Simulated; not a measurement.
# 2H-MoTe2 bilayer, 2H (AA'): gap against applied field, fitted and tested on a withheld row

System: 2H-MoTe2 bilayer, 2H (AA'), 4 Te and 2 Mo in the cell. Cell as run: a = 3.500, b = 3.500, c = 28.485 Å, angles 90.0, 90.0, 120.0°, 6 atoms. From the study “2H-MoTe2 bilayer (2H stacking) in a perpendicular field”.

Method: plane-wave DFT, PBE-D3(BJ), built-in PAW; response to a field along the normal, atoms held. The program's warnings: xc potential rough in thin density. Semilocal functionals give gaps that are too small, and excitons are not included. Spin-orbit coupling is left out, which matters for the bands of elements this heavy.

The smaller of the gaps on the path and on the k-mesh, counted as 0 under 0.03 eV.

The table, with one value held back:

| applied field (V/Å) | gap (eV) |
| --- | --- |
| -0.1 | 0.8283 |
| 0 | 0.8303 |
| 0.1 | 0.8283 |
| 0.2 | ? |
| 0.3 | 0.8128 |

Q: Fit the rows given and predict the gap at applied field = 0.2 V/Å.

**Law.** A field shifts band edges to first order where they sit on different layers and to second order through mixing, so the gap is fitted as a parabola in the field. In symbols, E_g = c0 + c1 F + c2 F², with gap in eV.

**Fit.** Least squares on 4 rows gives c0 = 0.830264, c1 = 6.8182e-5 and c2 = -0.194318.

| applied field (V/Å) | computed | fit | computed − fit |
| --- | --- | --- | --- |
| -0.1 | 0.8283 | 0.82831 | -0.00001 |
| 0 | 0.8303 | 0.83026 | 0.00004 |
| 0.1 | 0.8283 | 0.82833 | -0.00003 |
| 0.3 | 0.8128 | 0.81280 | 0.00000 |

The linear term is 6.8e-5 eV per V/Å and the quadratic one -0.194 eV per (V/Å)².

**Prediction.** At applied field = 0.2 V/Å the law predicts 0.82250 eV. The computed value is 0.8224 eV, 0.00010 below the prediction (under 0.1 % of it). The row lies between fitted rows, so this is an interpolation.

Measured cost of this study's runs, whether or not they are used above (PBE-D3(BJ), Te2Mo, 6 atoms, k-mesh 18×18×1, cutoff 420 eV), all on 4 threads of Intel Xeon at 2.50GHz (Skylake/Cascade Lake), shared host:

| run | runs | wall time |
| --- | --- | --- |
| SCF, bands and DOS | 1 | 62 s |
| SCF and bands | 4 | 60 to 68 s each |

[Hosts, paths, dates, database ids (printed as entryN), source tags and the programs' standing remarks are cut or masked in the printed files.]

[Maps of the electrostatic potential energy from the program leave out the sawtooth potential of an applied field or a dipole correction, so their vacuum need not be flat; planar profiles and work functions include it.]
